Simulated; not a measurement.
# Quasiparticle gap of HfS2/HfS2 (1T bilayer), part 2 of 2

How far does one-shot GW move the PBEsol gap of HfS2/HfS2 (1T bilayer)?

PBEsol, then G0W0 on it, plane waves, PAW. Known limits of the many-body steps: not at the basis limit; coarse mesh for a sheet; no spin-orbit coupling.

So far. Step 3 (The PBEsol band structure): The gap is indirect, with the least direct gap 0.87 eV higher.

## (4) G0W0 on the 6×6×1 mesh

G0W0 replaces the xc potential by the self-energy, built once from these orbitals. Only a window of levels is corrected, while the sums run over the empty bands that the input names. This step takes PAW set soft_1 files.

This step: G0W0 on PBEsol, plane waves, PAW; PAW set soft_1.

File input.yaml:

```yaml
crystal:
  lattice:
    - [3.5688678233, 0.0, 0.0]
    - [-1.7844339116, 3.0907301977, 0.0]
    - [0.0, 0.0, 41.2]
  atoms:
    - { symbol: Hf, position: [0.0, 0.0, 0.4258347697] }
    - { symbol: S, position: [0.3333333333, 0.6666666667, 0.4609932661] }
    - { symbol: S, position: [0.6666666667, 0.3333333333, 0.3905343352] }
    - { symbol: Hf, position: [0.6666666667, 0.3333333333, 0.5741652303] }
    - { symbol: S, position: [0.0, 0.0, 0.6094656648] }
    - { symbol: S, position: [0.3333333333, 0.6666666667, 0.5390067339] }
  periodic: [true, true, false]
kpoints:
  mp_grid: { grid: [6, 6, 1] }
hamiltonian:
  xc: pbesol
  pseudopotentials: { kind: paw, paw: { folder: soft_1 }, xc_functional: pbe }
scf:
  occupations: { method: fixed }
  convergence: { dr2_threshold: 1.0e-10 }
gw:
  n_empty_bands: 670
  ecut_chi: 75.0
  qp_bands: [v2, c2]
  qp_kpoints: band_edges
  screening: { model: contour_deformation }
```

Started as:

```bash
dft run input.yaml --threads 8 --pin off --max-ram 17510MiB --backend cpu --events-out ev --progress --plain --runs-dir out
```

Numbers of over 12 decimals in the logs are rounded to 6 here.

Output:

```text
[...]
Crystal: 6 atoms, lattice volume = 454.453 Å³
Basis set: ecut = 420 eV, 8759 PW (Γ)
Bands: 46, of which v1, the nominal top of the filled ones, is band 38 counted from 1 (37 counted from 0)
Symmetry: 12 space group operations
[...]
k-points: 7 of 36
[...]
SCF iter   1: F=—  HF=-34748.138912 eV  |F-HF|=—  |Δ(HF+E_count)|=         —  Δρ=2.67e-2  dr2=4.84e0  ethr=3.10e-3  ⟨swp⟩=6.9  Hψ=1573  notcnv=0  defer=38
[...]
SCF iter  14: F=-34746.569323 eV  HF=-34746.569323 eV  |F-HF|=2.84e-10  |Δ(HF+E_count)|=  1.46e-11  Δρ=4.32e-8  dr2=2.12e-11  ethr=1.00e-12  ⟨swp⟩=24.1  Hψ=2123  notcnv=0
SCF 1 converged in 14 iterations: F = -34746.569323 eV  dr2 = 2.12e-11
[...]
G₀W₀ screening: q 1/7
[... further progress lines ...]
SCF converged after 14 iterations
Free energy (F): -34746.569323 eV
[...]
Internal energy: -34746.569323 eV  (E = F + TS)
E sigma→0 (E₀):  -34746.569323 eV
Fermi energy:    -6.220928 eV
[...]
--- Band table (eV; the first three rows and the last of 7) ---
  k-point 0: bands = [... 34 lower, -6.3153, -6.3153, -6.2209, -6.2209, -4.3148, -4.3148, -4.3123, -4.3123, ... 4 higher]
  k-point 1: bands = [... 34 lower, -7.2363, -6.9464, -6.8672, -6.4658, -4.5114, -4.4440, -3.4940, -3.4618, ... 4 higher]
  k-point 2: bands = [... 34 lower, -7.5553, -7.4023, -7.3200, -6.9932, -5.1391, -4.9364, -2.5292, -2.4900, ... 4 higher]
  k-point 6: bands = [... 34 lower, -8.3002, -8.2134, -8.2134, -7.7333, -3.5041, -3.5041, -2.8703, -2.7033, ... 4 higher]
--- G₀W₀: contour deformation, 7 samples at zero and on the imaginary axis and 1 off it, 36 q-points, 670 empty bands' worth ---
  eigenvalues of the whole cell's RPA ε∞ on this k-mesh (on a slab, of 1 + 4πα/V) = 1.2333, 4.4886, 4.4886; static W/v taken at q = 0 is 0.393133
  bands read: the sum over 708 bands ends inside a degenerate multiplet in 1 slot, whose members it reads at an even weight; the widest, k=6: bands 708 to 709 (counted from 1) at 1/2 each
  gw.qp_kpoints: band_edges: 5 of 7 stored k-points solved, in 1 pass; an edge of the gap read off the rows below is read off those points alone
    valence top: of the k-points left out ik 5 came nearest to being solved in a further pass, in band 38 (counted from 1, as in the quasiparticle table): it holds the edge there only if its correction is more favourable than any solved in that band by at least 1.146 eV; those differ by 0.084 eV
    conduction bottom: of the k-points left out ik 5 came nearest to being solved in a further pass, in band 39 (counted from 1, as in the quasiparticle table): it holds the edge there only if its correction is more favourable than any solved in that band by at least 1.015 eV; those differ by 0.152 eV
    ik  band        ε_KS         Σx   Σc(E_QP)       V_xc       Z   E_QP_lin       E_QP  E_QP is
     0    37     -6.2209   -18.7168     1.8003   -16.5071  0.7307    -6.6351    -6.6303  root
     0    38     -6.2209   -18.7168     1.8003   -16.5071  0.7307    -6.6351    -6.6303  root
     0    39     -4.3148   -10.8768    -4.5152   -16.1446  0.7344    -3.5409    -3.5621  root
     0    40     -4.3148   -10.8768    -4.5152   -16.1446  0.7344    -3.5409    -3.5621  root
     1    37     -6.8672   -18.1717     1.7550   -16.0209  0.7261    -7.2681    -7.2630  root
     1    38     -6.4658   -18.0965     1.9601   -15.7106  0.7236    -6.8973    -6.8916  root
     1    39     -4.5114   -10.5613    -4.2311   -15.4761  0.7362    -3.8111    -3.8276  root
     1    40     -4.4440   -10.5919    -4.2744   -15.5580  0.7352    -3.7351    -3.7522  root
     2    37     -7.3200   -18.4626     2.1471   -15.8539  0.7200    -7.7889    -7.7815  root
     2    38     -6.9932   -18.0558     2.0763   -15.5618  0.7159    -7.4172    -7.4108  root
     2    39     -5.1391   -10.1257    -3.8996   -14.6498  0.7424    -4.5025    -4.5145  root
     2    40     -4.9364   -10.4551    -3.8995   -14.9868  0.7380    -4.2909    -4.3042  root
     3    37     -7.3640   -18.0384     2.2413   -15.3435  0.7111    -7.8261    -7.8175  root
     3    38     -7.3072   -18.7274     2.3094   -15.9250  0.7198    -7.8087    -7.8002  root
     3    39     -5.3543   -10.2858    -3.7099   -14.5961  0.7421    -4.7433    -4.7539  root
     3    40     -5.1029   -10.7337    -3.6943   -15.0377  0.7370    -4.4814    -4.4933  root
     4    37     -7.2196   -18.2430     2.3589   -15.4064  0.7097    -7.7062    -7.6972  root
     4    38     -6.6529   -18.3220     2.0585   -15.8443  0.7199    -7.0777    -7.0720  root
     4    39     -4.0819   -10.4857    -4.5157   -15.6903  0.7280    -3.3751    -3.3929  root
     4    40     -3.9083   -10.5981    -4.5744   -15.8684  0.7245    -3.1929    -3.2125  root
```

It took 5.7 min on 8 threads of Arm Neoverse V1, shared host; peak memory 9 GiB; 43 min of CPU time.

This step gave:

```
bands summed                                 : 708
plane waves in the screening matrix          : 713
q-points in the mesh                         : 36
G0W0 gap on the mesh                         : 1.876 eV
k of the valence top                         : 0, 0, 0
k of the conduction bottom                   : 0, -0.5, 0
starting gap on the mesh                     : 0.8666 eV
Z at the valence top                         : 0.7307
Z at the conduction bottom                   : 0.7421
least direct G0W0 gap on the computed points : 2.896 eV
```

The gap on the mesh goes from 0.87 eV to 1.88 eV, a correction of +1.01 eV. Between the two edge states, bare exchange in place of the xc potential would open the gap by 6.52 eV, and correlation takes back 5.51 eV.

Limits: finite bands, cutoff and mesh; coarse mesh for a sheet; no spin-orbit coupling. v1 is the top filled band, c1 the lowest empty one. Levels before and after the correction, in eV, zero at the valence-band top of each column:

```tsv
	conduction bottom	valence top
Kohn-Sham	0.87	0.00
G0W0	1.88	0.00
```

```tsv
	level	occupation	energy (eV)
Kohn-Sham	Γ v2-v1	2	0.000
Kohn-Sham	Γ c1-c2	0	1.906
Kohn-Sham	(0 -0.5 0) v2	2	-1.143
Kohn-Sham	(0 -0.5 0) v1	2	-1.086
Kohn-Sham	(0 -0.5 0) c1	0	0.867
Kohn-Sham	(0 -0.5 0) c2	0	1.118
G0W0	Γ v2-v1	2	0.000
G0W0	Γ c1-c2	0	3.068
G0W0	(0 -0.5 0) v2	2	-1.187
G0W0	(0 -0.5 0) v1	2	-1.170
G0W0	(0 -0.5 0) c1	0	1.876
G0W0	(0 -0.5 0) c2	0	2.137
```

The parts of the quasiparticle energy at the two band edges (eV; QP = start + Σx + Σc − Vxc):

```tsv
run	edge	start	Σx	Σc	Vxc	Z	QP
G0W0	valence top	-6.22	-18.72	1.80	-16.51	0.73	-6.63
G0W0	conduction bottom	-5.35	-10.29	-3.71	-14.60	0.74	-4.75
```

## (5) What spin-orbit coupling does to the gap

The many-body steps leave out spin-orbit coupling, so its effect is taken from a two-component run, with twice the bands.

This step: DFT, PBEsol with spin-orbit coupling, plane waves, PAW; PAW set soft_1.

input.yaml, as its differences from that of step 4:

```diff
@@ -15,13 +15,21 @@
   mp_grid: { grid: [6, 6, 1] }
+  band_path:
+    path:
+      - [0.0, 0.0, 0.0]
+      - [0.5, 0.0, 0.0]
+      - [0.3333333333, 0.3333333333, 0.0]
+      - [0.25, 0.0, 0.0]
+    npoints: 1
 hamiltonian:
   xc: pbesol
-  pseudopotentials: { kind: paw, paw: { folder: soft_1 }, xc_functional: pbe }
+  pseudopotentials: { kind: paw_fr, paw: { folder: soft_1 }, xc_functional: pbe }
 scf:
-  occupations: { method: fixed }
-  convergence: { dr2_threshold: 1.0e-10 }
-gw:
-  n_empty_bands: 670
-  ecut_chi: 75.0
-  qp_bands: [v2, c2]
-  qp_kpoints: band_edges
-  screening: { model: contour_deformation }
+  occupations: { method: fermi_dirac, width: 0.02 }
+  n_extra_bands: 12
+magnetization:
+  noncollinear: true
+  spin_orbit: true
+output:
+  eigenvalues: true
+  forces: true
+  stress: true
```

Output:

```text
[...]
non-collinear run that drives no moment, with spin-orbit: no starting moment large enough to seed its density (crystal.atoms[].spin), no starting occupations that ask for one, no magnetisation constraint and no magnetic field, so the semilocal B_xc is pinned to zero
Crystal: 6 atoms, lattice volume = 454.453 Å³
Basis set: ecut = 420 eV, 8759 PW (Γ), exchange–correlation on 48×48×576 points (8 copies of the dense FFT grid, shifted against one another)
Bands: 88, of which v1, the nominal top of the filled ones, is band 76 counted from 1 (75 counted from 0)
Symmetry: 12 space group operations + 12 with time reversal
[...]
k-points: 7 of 36
Projection manifold: j_resolved (fully-relativistic pseudo-atomic orbitals)
[...]
SCF iter   1: F=—  HF=-34784.600355 eV  |F-HF|=—  |Δ(HF+E_count)|=         —  Δρ=2.67e-2  dr2=4.80e0  dr2_m=0.00e0 (ungated)  ethr=3.10e-3  |M|=0.00e0 ∫|m|=0.00e0 μB  |m|>n=0.0e0 m-floor=0.0e0 τ_xc=0.0e0  β_m=0.30  ⟨swp⟩=12.1  Hψ=2142  notcnv=0
[...]
spin=Noncollinear: Resta preconditioning applied to the charge; magnetization (m_x, m_y, m_z) channels mix plain (no charge-response kernel on spin).
SCF iter   2: F=—  HF=-34783.448829 eV  |F-HF|=—  |Δ(HF+E_count)|=    1.15e0  Δρ=1.55e-2  dr2=1.42e0  dr2_m=0.00e0 (ungated)  ethr=3.10e-3  |M|=0.00e0 ∫|m|=0.00e0 μB  |m|>n=0.0e0 m-floor=0.0e0 τ_xc=0.0e0  β_m=0.46  ⟨swp⟩=3.9  Hψ=623  notcnv=0  defer=48
[...]
SCF iter  11: F=-34783.053677 eV  HF=-34783.053677 eV  |F-HF|=1.71e-8  |Δ(HF+E_count)|=   6.40e-8  Δρ=1.84e-6  dr2=3.55e-8  dr2_m=0.00e0 (ungated)  ethr=1.32e-10  |M|=0.00e0 ∫|m|=0.00e0 μB  |m|>n=0.0e0 m-floor=0.0e0 τ_xc=0.0e0  ⟨swp⟩=22.0  Hψ=2266  notcnv=0
SCF 1 converged in 11 iterations: F = -34783.053677 eV  dr2 = 3.55e-8
[...]
SCF converged after 11 iterations
Magnetization: |M| = 0.0000 μB,  M = (+0.0000, +0.0000, +0.0000) μB
Absolute magnetization: 0.0000 μB (∫|m|)
  site 0: m = (+0.0000, +0.0000, +0.0000) μB, |m| = 0.0000 μB  (R = 1.04 Å)
  site 1: m = (+0.0000, +0.0000, +0.0000) μB, |m| = 0.0000 μB  (R = 1.04 Å)
  site 2: m = (+0.0000, +0.0000, +0.0000) μB, |m| = 0.0000 μB  (R = 1.04 Å)
  site 3: m = (+0.0000, +0.0000, +0.0000) μB, |m| = 0.0000 μB  (R = 1.04 Å)
  site 4: m = (+0.0000, +0.0000, +0.0000) μB, |m| = 0.0000 μB  (R = 1.04 Å)
  site 5: m = (+0.0000, +0.0000, +0.0000) μB, |m| = 0.0000 μB  (R = 1.04 Å)
Free energy (F): -34783.053677 eV
[...]
Internal energy: -34783.053677 eV  (E = F + TS)
E sigma→0 (E₀):  -34783.053677 eV
Fermi energy:    -5.760446 eV
[...]
--- Forces (eV/Å), atoms counted from 1 ---
  atom   1  Hf     0.00000000    -0.00000000    -0.07263545
  atom   2  S      0.00000000    -0.00000000    -0.04644977
  atom   3  S     -0.00000000     0.00000000    -0.04094135
  atom   4  Hf    -0.00000000     0.00000000     0.07263545
  atom   5  S      0.00000000    -0.00000000     0.04094135
  atom   6  S     -0.00000000     0.00000000     0.04644977
  max |Σ_I F_I| component: 1.39e-17 eV/Å
--- 2D stress c σ (N/m, compression-positive) ---
        1.956498       0.000000       0.000000
        0.000000       1.956498       0.000000
        0.000000       0.000000       0.000000
  P = ½ c Tr σ = 1.9565 N/m
--- Band table (eV; the first three rows and the last of 7) ---
  k-point 0: bands = [... 72 lower, -6.2475, -6.2475, -6.1515, -6.1515, -4.3492, -4.3492, -4.3233, -4.3233, ... 8 higher]
  k-point 1: bands = [... 72 lower, -6.8525, -6.8525, -6.4581, -6.4581, -4.5084, -4.5084, -4.4414, -4.4414, ... 8 higher]
  k-point 2: bands = [... 72 lower, -7.2948, -7.2948, -6.9779, -6.9779, -5.1318, -5.1318, -4.9309, -4.9309, ... 8 higher]
  k-point 6: bands = [... 72 lower, -8.1775, -8.1775, -7.7286, -7.7286, -3.5092, -3.5092, -3.5084, -3.5084, ... 8 higher]
```

The job ended after 26 s (8 threads; peak memory 3.2 GiB; 3.1 min of CPU time).

Numbers from this step:

```yaml
gap: 0.8039 eV
valence_top_at: Γ
conduction_bottom_at: M
least_direct_gap: 1.739 eV
cell_height: 41.2 Å
thickness_between_outer_atoms: 9.020 Å
ionisation_potential_top_face: 6.151 eV
electron_affinity_top_face: 5.348 eV
```

The gap stands −0.06 eV against PBEsol.

With spin-orbit coupling the PBEsol gap goes from 0.867 eV to 0.804 eV, a change of −0.063 eV, read at the same corners and edge points and on the mesh. Added to the G0W0 gap, 1.876 eV, it gives 1.814 eV.

## (6) Outcome

```yaml
pbesol_gap: 0.87 eV, indirect
g0w0_gap_on_the_mesh: 1.88 eV, from k = Γ to k = (0.000, -0.500, 0.000)
with_the_spin_orbit_change: 1.81 eV
gw_settings: 6×6×1 mesh, 670 empty bands, screening to 75 eV, PAW set soft_1 files
known_limits: not at the basis limit; coarse mesh for a sheet
```

What this shows: The correction moves the gap on the mesh from 0.87 eV to 1.88 eV (+1.01 eV): the valence edge shifts by −0.41 eV and the conduction edge by +0.60 eV on the run's own scale; in a sheet such absolute shifts are far from their band limit. Z is 0.73 and 0.74 at the edges, as usual for well-defined quasiparticles. The GW step took 5.7 min, about 68 times the 5 s of the PBEsol step. The run is at finite bands, cutoff and mesh; with a second rung (308 bands and 41 eV gave 1.80 eV, 708 bands and 75 eV 1.88 eV), a line in one over the bands estimates the limit at 1.94 eV on this mesh. The mesh in the plane is coarse for a sheet; gap and any exciton binding can still move on denser ones.

[Paths, hosts, dates, memory and timing lines, banners, echoed tables and standing remarks are left out of the program output.]

[Logs are printed without paths, hosts, clocks, repeated set-up lines and the standing remarks that a program may print on its own settings, such as how far it seeks lower states.]

[Runs of the session that timed out or met a known fault of the program may be left out.]

[Cells called generated may have been cut or substituted from an entry of the Crystallography Open Database or the Materials Project.]

[Hosts, paths, dates, database ids (printed as entryN), source tags and the programs' standing remarks are cut or masked in the printed files.]
